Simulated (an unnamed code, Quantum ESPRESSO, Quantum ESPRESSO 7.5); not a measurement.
# Complex bands of BaO, rock salt type, lattice constant set to 5.69 Å

Wanted: the complex band structure of BaO, rock salt type, lattice constant set to 5.69 Å, as for a tunnel barrier.

Method: plane-wave DFT, LDA, PseudoDojo norm-conserving pseudopotentials (cross-check by the unnamed code with PAW datasets), in Quantum ESPRESSO 7.5.

### Step 1. The structure

The structure is cubic, space group Fm-3m (No. 225). Conventional cell: a = 5.690 Å, b = 5.690 Å, c = 5.690 Å, α = 90.00°, β = 90.00°, γ = 90.00°. Ba has 6 O at 2.85 Å nearest. Nearest to O lie 6 Ba at 2.85 Å. Farther neighbours and most contacts between anions are not listed.

### Step 2. Ground state

pwcond needs a cell whose third axis lies along the current and stands perpendicular to the other two.

File scf.in:

```
&control
  prefix = 'scf'
  outdir = './out'
  pseudo_dir = './pseudo'
  calculation = 'scf'
  tprnfor = .true.
/
&system
  ibrav = 0
  nat = 4
  ntyp = 2
  ecutwfc = 72
  ecutrho = 288
  occupations = 'fixed'
  nbnd = 20
/
&electrons
  conv_thr = 1e-09
  mixing_beta = 0.6
  electron_maxstep = 120
/
ATOMIC_SPECIES
  Ba  137.3270  Ba.dojo-sr-lda-0.4.1-standard.upf
  O   15.9990  O.dojo-sr-lda-0.4.1-standard.upf
CELL_PARAMETERS angstrom
  4.02343758495146 0.00000000000000 0.00000000000000
  0.00000000000000 4.02343758495146 0.00000000000000
  0.00000000000000 0.00000000000000 5.69000000000000
ATOMIC_POSITIONS crystal
  Ba  0.000000000000 0.000000000000 0.000000000000
  O   0.500000000000 0.500000000000 0.000000000000
  Ba  0.500000000000 0.500000000000 0.500000000000
  O   0.000000000000 0.000000000000 0.500000000000
K_POINTS automatic
  6 6 6 0 0 0
```

Command:

```console
OMP_NUM_THREADS=1 mpirun -n 2 pw.x -nk 2 -in scf.in > scf.out
```

Log:

```text
Program PWSCF v.7.5 starts
[citation notice left out]

     Parallel version (MPI & OpenMP), running on       2 processor cores
     Number of MPI processes:                 2
     Threads/MPI process:                     1

     MPI processes distributed on     1 nodes
[...]
Current dimensions of program PWSCF are:
     Max number of different atomic species (ntypx) = 10
     Max number of k-points (npk) =  40000
     Max angular momentum in pseudopotentials (lmaxx) =  4
     Found identity + ( -0.5000 -0.5000 -0.5000) symmetry
     This is a supercell, fractional translations are disabled
     Message from routine setup:
     using ibrav=0 with symmetry is DISCOURAGED, use correct ibrav instead

     K-points division:     npool     =       2
     Subspace diagonalization in iterative solution of the eigenvalue problem:
     a serial algorithm will be used

     G-vector sticks info
     --------------------
     sticks:   dense  smooth     PW     G-vecs:    dense   smooth      PW
     Sum        1321    1321    385                51299    51299    7999

     Using Slab Decomposition

     bravais-lattice index     =            0
     lattice parameter (alat)  =       7.6032  a.u.
     unit-cell volume          =     621.5891 (a.u.)^3
     number of atoms/cell      =            4
     number of atomic types    =            2
     number of electrons       =        32.00
     number of Kohn-Sham states=           20
     kinetic-energy cutoff     =      72.0000  Ry
     charge density cutoff     =     288.0000  Ry
     scf convergence threshold =      1.0E-09
     mixing beta               =       0.6000
     number of iterations used =            8  plain     mixing
     Exchange-correlation= SLA  PW   NOGX NOGC
                           (   1   4   0   0   0   0   0)

     celldm(1)=   7.603195  celldm(2)=   0.000000  celldm(3)=   0.000000
     celldm(4)=   0.000000  celldm(5)=   0.000000  celldm(6)=   0.000000

     crystal axes: (cart. coord. in units of alat)
               a(1) = (   1.000000   0.000000   0.000000 )
               a(2) = (   0.000000   1.000000   0.000000 )
               a(3) = (   0.000000   0.000000   1.414214 )

     reciprocal axes: (cart. coord. in units 2 pi/alat)
               b(1) = (  1.000000  0.000000  0.000000 )
               b(2) = (  0.000000  1.000000  0.000000 )
               b(3) = (  0.000000  0.000000  0.707107 )

     PseudoPot. # 1 for Ba read from file:
     ./pseudo/Ba.dojo-sr-lda-0.4.1-standard.upf
     Pseudo is Norm-conserving + core correction, Zval = 10.0
     Generated using ONCVPSP code by D. R. Hamann
     Using radial grid of 1912 points,  6 beta functions with:
                l(1) =   0
                l(2) =   0
                l(3) =   1
                l(4) =   1
                l(5) =   2
                l(6) =   2

     PseudoPot. # 2 for O  read from file:
     ./pseudo/O.dojo-sr-lda-0.4.1-standard.upf
     Pseudo is Norm-conserving + core correction, Zval =  6.0
     Generated using ONCVPSP code by D. R. Hamann
     Using radial grid of  926 points,  5 beta functions with:
                l(1) =   0
                l(2) =   0
                l(3) =   1
                l(4) =   1
                l(5) =   2

     atomic species   valence    mass     pseudopotential
     Ba               10.00   137.32700     Ba( 1.00)
     O                 6.00    15.99900     O ( 1.00)

     16 Sym. Ops., with inversion, found

   Cartesian axes

     site n.     atom                  positions (alat units)
         1        Ba     tau(   1) = (   0.0000000   0.0000000   0.0000000  )
         2        O      tau(   2) = (   0.5000000   0.5000000   0.0000000  )
         3        Ba     tau(   3) = (   0.5000000   0.5000000   0.7071068  )
         4        O      tau(   4) = (   0.0000000   0.0000000   0.7071068  )

     number of k points=    40
                       cart. coord. in units 2pi/alat
        k(    1) = (   0.0000000   0.0000000   0.0000000), wk =   0.0092593
        k(    2) = (   0.0000000   0.0000000   0.1178511), wk =   0.0185185
        k(    3) = (   0.0000000   0.0000000   0.2357023), wk =   0.0185185
        k(    4) = (   0.0000000   0.0000000  -0.3535534), wk =   0.0092593
        k(    5) = (   0.0000000   0.1666667   0.0000000), wk =   0.0370370
        k(    6) = (   0.0000000   0.1666667   0.1178511), wk =   0.0740741
        k(    7) = (   0.0000000   0.1666667   0.2357023), wk =   0.0740741
        k(    8) = (   0.0000000   0.1666667  -0.3535534), wk =   0.0370370
        k(    9) = (   0.0000000   0.3333333   0.0000000), wk =   0.0370370
        k(   10) = (   0.0000000   0.3333333   0.1178511), wk =   0.0740741
[...]
k(   40) = (  -0.5000000  -0.5000000  -0.3535534), wk =   0.0092593

     Dense  grid:    51299 G-vectors     FFT dimensions: (  45,  45,  60)

     Estimated max dynamical RAM per process >      89.05 MB

     Estimated total dynamical RAM >     165.58 MB

     Check: negative core charge=   -0.000002

     Initial potential from superposition of free atoms

     starting charge      31.9717, renormalised to      32.0000
     Starting wfcs are   18 randomized atomic wfcs +    2 random wfcs

     total cpu time spent up to now is        2.0 secs

     per-process dynamical memory:    75.8 Mb

     Self-consistent Calculation

     iteration #  1     ecut=    72.00 Ry     beta= 0.60
     Davidson diagonalization with overlap
     ethr =  1.00E-02,  avg # of iterations =  6.0

     total cpu time spent up to now is        6.0 secs

     total energy              =    -178.41945402 Ry
     estimated scf accuracy    <       1.44919682 Ry

     iteration #  2     ecut=    72.00 Ry     beta= 0.60
[...]
total energy              =    -178.26100328 Ry
     estimated scf accuracy    <       4.78688667 Ry

     iteration #  3     ecut=    72.00 Ry     beta= 0.60
[...]
total energy              =    -179.12210765 Ry
     estimated scf accuracy    <       0.05500886 Ry

     iteration #  4     ecut=    72.00 Ry     beta= 0.60
[...]
total energy              =    -179.12467782 Ry
     estimated scf accuracy    <       0.00865394 Ry

     iteration #  5     ecut=    72.00 Ry     beta= 0.60
[...]
total energy              =    -179.12623146 Ry
     estimated scf accuracy    <       0.00002951 Ry

     iteration #  6     ecut=    72.00 Ry     beta= 0.60
[...]
total energy              =    -179.12627087 Ry
     estimated scf accuracy    <       0.00004708 Ry

     iteration #  7     ecut=    72.00 Ry     beta= 0.60
[...]
total energy              =    -179.12626902 Ry
     estimated scf accuracy    <       0.00001953 Ry

     iteration #  8     ecut=    72.00 Ry     beta= 0.60
[...]
total energy              =    -179.12626729 Ry
     estimated scf accuracy    <       0.00000488 Ry

     iteration #  9     ecut=    72.00 Ry     beta= 0.60
[...]
total energy              =    -179.12626918 Ry
     estimated scf accuracy    <       0.00000484 Ry

     iteration # 10     ecut=    72.00 Ry     beta= 0.60
[...]
total energy              =    -179.12626900 Ry
     estimated scf accuracy    <       0.00000092 Ry

     iteration # 11     ecut=    72.00 Ry     beta= 0.60
[...]
total energy              =    -179.12626929 Ry
     estimated scf accuracy    <       0.00000025 Ry

     iteration # 12     ecut=    72.00 Ry     beta= 0.60
[...]
total energy              =    -179.12626931 Ry
     estimated scf accuracy    <          8.0E-09 Ry

     iteration # 13     ecut=    72.00 Ry     beta= 0.60
[...]
total energy              =    -179.12626932 Ry
     estimated scf accuracy    <       0.00000003 Ry

     iteration # 14     ecut=    72.00 Ry     beta= 0.60
[...]
total energy              =    -179.12626932 Ry
     estimated scf accuracy    <          3.5E-09 Ry

     iteration # 15     ecut=    72.00 Ry     beta= 0.60
[...]
End of self-consistent calculation

          k = 0.0000 0.0000 0.0000 (  6393 PWs)   bands (ev):

   -18.6356 -18.4040  -7.3197  -7.2186  -4.4123  -3.6760  -3.6760  -3.2046
    -3.2046  -3.2046   7.0227   7.0227   7.0227   7.1422   7.1422   7.2107
     9.3390  10.2308  11.8976  12.8762

          k = 0.0000 0.0000 0.1179 (  6425 PWs)   bands (ev):

   -18.6199 -18.4193  -7.3656  -7.2689  -4.2360  -3.6458  -3.6458  -3.2377
    -3.2377  -3.1825   6.6853   6.9571   7.0072   7.0072   7.1170   7.1170
     9.4469  10.5817  11.5822  12.1579

          k = 0.0000 0.0000 0.2357 (  6433 PWs)   bands (ev):

   -18.5772 -18.4614  -7.4388  -7.3741  -3.8257  -3.5626  -3.5626  -3.3271
    -3.3271  -3.2054   6.1949   6.4396   6.9883   6.9883   7.0581   7.0581
     9.7657  10.9282  11.2417  12.5273

          k = 0.0000 0.0000-0.3536 (  6414 PWs)   bands (ev):

   -18.5192 -18.5192  -7.4482  -7.4482  -3.4463  -3.4463  -3.4463  -3.4463
    -3.4206  -3.4206   6.0923   6.0923   7.0045   7.0045   7.0045   7.0045
    10.2762  10.2762  11.9205  11.9205

          k = 0.0000 0.1667 0.0000 (  6439 PWs)   bands (ev):

   -18.6052 -18.4035  -7.4112  -7.3189  -4.3237  -3.6260  -3.6164  -3.2725
    -3.2151  -3.2033   6.5911   6.7589   6.7681   6.8979   6.9886   7.1567
     9.9620  10.9243  11.6238  12.1068

          k = 0.0000 0.1667 0.1179 (  6441 PWs)   bands (ev):

   -18.5914 -18.4167  -7.4561  -7.3687  -4.1558  -3.5993  -3.5896  -3.2490
    -3.2318  -3.2318   6.4961   6.7280   6.7437   6.7437   6.8691   6.9038
    10.0604  11.2406  11.7223  12.3557

[...]
highest occupied, lowest unoccupied level (ev):     7.2108    9.3390

!    total energy              =    -179.12626932 Ry
     estimated scf accuracy    <          1.6E-10 Ry

     The total energy is the sum of the following terms:
     one-electron contribution =     -25.84006011 Ry
     hartree contribution      =      30.13573164 Ry
     xc contribution           =     -43.11851997 Ry
     ewald contribution        =    -140.30342088 Ry

     convergence has been achieved in  15 iterations

     Forces acting on atoms (cartesian axes, Ry/au):

     atom    1 type  1   force =     0.00000000    0.00000000    0.00000000
     atom    2 type  2   force =     0.00000000    0.00000000    0.00000000
     atom    3 type  1   force =     0.00000000    0.00000000    0.00000000
     atom    4 type  2   force =     0.00000000    0.00000000    0.00000000

     Total force =     0.000000     Total SCF correction =     0.000000

[...]
=------------------------------------------------------------------------------=
   JOB DONE.
=------------------------------------------------------------------------------=
```

Elapsed: 60 s, on 2 MPI ranks of AMD EPYC 7R43, shared host; peak memory 0.27 GiB.

This step gave:

| Property | Result |
| --- | --- |
| free energy | -2437.1371 eV |
| valence top, on the run's zero | 7.211 eV |
| conduction bottom, on the run's zero | 9.339 eV |
| gap by band count | 2.128 eV |

The program's own clock; routines nest. Time by routine:

| routine | wall time (s) | calls |
| --- | --- | --- |
| PWSCF | 59.06 | 1 |
| electrons | 56.62 | 1 |
| c_bands | 48.61 | 15 |
| cegterg | 39.93 | 300 |
| h_psi | 35.03 | 1281 |
| fftw | 31.92 | 36608 |
| vloc_psi | 30.37 | 1281 |
| sum_band | 7.61 | 15 |
| calbec | 2.65 | 1361 |
| h_psi:calbec | 2.45 | 1281 |
| add_vuspsi | 1.95 | 1281 |
| init_run | 1.89 | 1 |
| init_us_2 | 1.86 | 640 |
| wfcinit | 1.29 | 1 |

The run needed 15 iterations to bring the estimated error under 1e-09 Ry.

(Part 1 of 3 ends here.)

[Logs are printed without paths, hosts, clocks, repeated set-up lines and the standing remarks that a program may print on its own settings, such as how far it seeks lower states.]

[Hosts, paths, dates, database ids (printed as entryN), source tags and the programs' standing remarks are cut or masked in the printed files.]

[Maps of the electrostatic potential energy from the unnamed code leave out the sawtooth potential of an applied field or a dipole correction, so their vacuum need not be flat; planar profiles and work functions include it.]
